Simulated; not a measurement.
# Rh(100) / 5.25 Å vacuum / Rh(100): current against voltage, part 2 of 2

How far does the current of Rh(100) / 5.25 Å vacuum / Rh(100) stay linear?

unnamed code; plane-wave DFT, PBE, PAW files; density and current solved under bias between two reservoirs (Landauer), atoms on ideal sites; PAW set soft_1.

So far: The structure; The bias sweep.

**2. The bias sweep (continued)**

Electrostatic potential energy in the ca plane at fractional y = 0.000, with atoms of Rh within 0.2 Å of it. With pseudopotentials it is smooth inside the atoms' cores, unlike the true potential.

Values in eV, 5 rows by 16 columns, each cell a mean:
```
-21  18  10 -46  -8  18   1 -49   3  18 -10 -44  12  20  21  21
  7  16  15  -2  11  16  14  -3  14  16  11  -1  18  21  21  21
 15  15  16  13  16  15  16  12  16  15  16  13  19  21  21  21
 -2  17  14 -19   5  17  10 -21  11  17   4 -18  16  21  21  21
-27  18   8 -53 -13  18  -3 -55   0  18 -16 -51  10  20  21  21
```
Columns run along c (16.0 Å, from fractional 0.72 to 0.97 of the cell; values clipped at the 3rd and 97th percentile), rows up along a (2.7 Å). Atoms in or near the plane, at fractional coordinates: Rh at (0.77, 0.00), Rh at (0.83, 0.00), Rh at (0.89, 0.00).

ELF in the ca plane at fractional y = 0.000, with atoms of Rh within 0.2 Å of it. It is the smooth field of the valence electrons, not physical close to the nuclei.

Ten even steps from '0' (0.00) to '9' (0.75), each cell a mean:
```
86322224799842222368986322224799852100000000
64332233577533323336764332233577632100000000
32333333344333333333432333333344322100000000
33333333333333333333333333333333332110000000
33333333333233333333333333333233322100000000
53333333356433333334653333333456422100000000
85322223688742222257885322223688742100000000
97322224899852222369997322224899852100000000
```
Columns run along c (16.0 Å, from fractional 0.72 to 0.97 of the cell), rows up along a (2.7 Å). Atoms in or near the plane, at fractional coordinates: Rh at (0.77, 0.00), Rh at (0.83, 0.00), Rh at (0.89, 0.00).

The biased cycles converged, and the potential of a lead differs from one period to the next by at most 29 meV, within some hundredths of an eV as wanted.

By hand: at 2 V the transmission averages 0.0544 per spin between −V/2 and V/2, so I ≈ G0 T V = 7.748×10⁻⁵ S × 0.0544 × 2 V = 8.4e-6 A, against 8.4e-6 A from the program's sum.

**3. Differences of the sweep**

This step: plane-wave DFT, PBE, PAW files; density and current solved under bias between two reservoirs (Landauer), differences of the sweep; PAW set soft_1.

Table of dI/dV by differences by bias:

```csv
bias (V),dI/dV by differences (G0 a cell)
0.150,0.0727
0.450,0.0677
0.800,0.0585
1.250,0.0487
1.750,0.0366
```

**4. The same junction, with changed settings**

The same run once more with an input made wrong on purpose.

This step: plane-wave DFT, PBE, PAW files; density and current solved under bias between two reservoirs (Landauer), atoms on ideal sites; changed: crystal.atoms[21].position = [0.11155743, 0.0, 0.34232329].

input.yaml

```yaml
crystal:
  lattice:
    - [2.6891977995, 0.0, 0.0]
    - [0.0, 2.6891977995, 0.0]
    - [0.0, 0.0, 64.8872]
  atoms:
    - { symbol: Rh, position: [0.0, 0.0, 0.1078795202] }
    - { symbol: Rh, position: [0.5, 0.5, 0.1371849918] }
    - { symbol: Rh, position: [0.0, 0.0, 0.1664904635] }
    - { symbol: Rh, position: [0.5, 0.5, 0.1957959351] }
    - { symbol: Rh, position: [0.0, 0.0, 0.2251014067] }
    - { symbol: Rh, position: [0.5, 0.5, 0.2544068784] }
    - { symbol: Rh, position: [0.0, 0.0, 0.28371235] }
    - { symbol: Rh, position: [0.5, 0.5, 0.3130178217] }
    - { symbol: Rh, position: [0.0, 0.0, 0.3423232933] }
    - { symbol: Rh, position: [0.5, 0.5, 0.371628765] }
    - { symbol: Rh, position: [0.0, 0.0, 0.4009342366] }
    - { symbol: Rh, position: [0.5, 0.5, 0.4302397083] }
    - { symbol: Rh, position: [0.0, 0.0, 0.4595451799] }
    - { symbol: Rh, position: [0.0, 0.0, 0.5404548201] }
    - { symbol: Rh, position: [0.5, 0.5, 0.5697602917] }
    - { symbol: Rh, position: [0.0, 0.0, 0.5990657634] }
    - { symbol: Rh, position: [0.5, 0.5, 0.628371235] }
    - { symbol: Rh, position: [0.0, 0.0, 0.6576767067] }
    - { symbol: Rh, position: [0.5, 0.5, 0.6869821783] }
    - { symbol: Rh, position: [0.0, 0.0, 0.71628765] }
    - { symbol: Rh, position: [0.5, 0.5, 0.7455931216] }
    - { symbol: Rh, position: [0.11155743, 0.0, 0.34232329] }
    - { symbol: Rh, position: [0.5, 0.5, 0.8042040649] }
    - { symbol: Rh, position: [0.0, 0.0, 0.8335095365] }
    - { symbol: Rh, position: [0.5, 0.5, 0.8628150082] }
    - { symbol: Rh, position: [0.0, 0.0, 0.8921204798] }
kpoints:
  mp_grid: { grid: [7, 7, 1] }
hamiltonian:
  xc: pbe
  pseudopotentials: { kind: paw, paw: { folder: soft_1 } }
scf:
  occupations: { method: fermi_dirac, width: 0.1 }
  max_iter: 80
output:
  current_voltage:
    leads: [[5, 7], [18, 20]]
    bias: [0.3, 0.6, 1.0, 1.5, 2.0]
    kmesh: [22, 22]
    de: 0.036
    electrode_ends: [12, 13]
  write_potential: true
  write_density: true
  volumetric_format: npy
```

The run is started by

```
dft run input.yaml --threads 4 --pin off --max-ram 15360MiB --backend cpu --events-out ev --progress --plain --runs-dir out
```

Numbers of over 12 decimals in the logs are rounded to 6 here.

Output:

```text
Error: inconsistent input (output.current_voltage.leads, crystal): the slab's leads begin -0.000 Å inside its lower and 9.508 Å inside its upper surface, and they must begin within 4.303 and 4.303 Å of these (atoms over 0.01 Å off their crystal's places do not count).
List the lead under the junction and the one over it. Name each by two sites of one ion a step apart, counted from 0. A search, which can't tell a lead from a barrier or a film with its gap, finds:
  [3, 4]  Rh1, period 1.9015 Å from a height of 12.45 Å
  [10, 11]  Rh1, period 1.9016 Å from a height of 25.76 Å
  [16, 17]  Rh1, period 1.9016 Å from a height of 40.52 Å
  [23, 24]  Rh1, period 1.9016 Å from a height of 53.83 Å
```

Wall time 0.05 s (4 threads of Arm Neoverse V1, shared host); peak memory 0.059 GiB.

The input was rejected at the start.

The program's message: “Error: inconsistent input (output.current_voltage.leads, crystal): the slab's leads begin -0.000 Å inside its lower and 9.508 Å inside its upper surface, and they must begin within 4.303 and 4.303 Å o …”

The change that led to it: crystal.atoms[21].position = [0.11155743, 0.0, 0.34232329].

**5. Summary of results**

```json
{
 "conductance at 0 V": "9.1e13 S/m²",
 "current density at 0.3 V": "2.34e13 A/m²",
 "current density at 0.6 V": "4.51e13 A/m²",
 "current density at 1 V": "7.02e13 A/m²",
 "current density at 1.5 V": "9.63e13 A/m²",
 "current density at 2 V": "1.16e14 A/m²",
 "voltage drop at 2 V": "1.95 V"
}
```

In words: The junction passes 1.2e14 A/m² at 2 V and has a conductance of 9.1e13 S/m² at 0 V. With 0.085 G0 per surface cell the junction lies between tunnelling and contact. 97.7 % of the bias falls between the cuts in the two leads at 2 V, the rest at the reservoirs. I/V changes by a factor of 0.74 from 0.3 to 2 V: the curve is sublinear. I/V reads 1, 0.97, 0.90, 0.82 and 0.74 of its value at 0.3 V along the sweep, and the conductance at 0 V is 1.2 of it. At such a bias the atoms are still frozen at their places and the functional is that of the ground state; both are approximations. On every other k-point the current differs by up to 3.4 % (at 1 V), a sign, though no proof, that the mesh serves.

[Logs are printed without paths, hosts, clocks, repeated set-up lines and the standing remarks that a program may print on its own settings, such as how far it seeks lower states.]

[Hosts, paths, dates, database ids (printed as entryN), source tags and the programs' standing remarks are cut or masked in the printed files.]
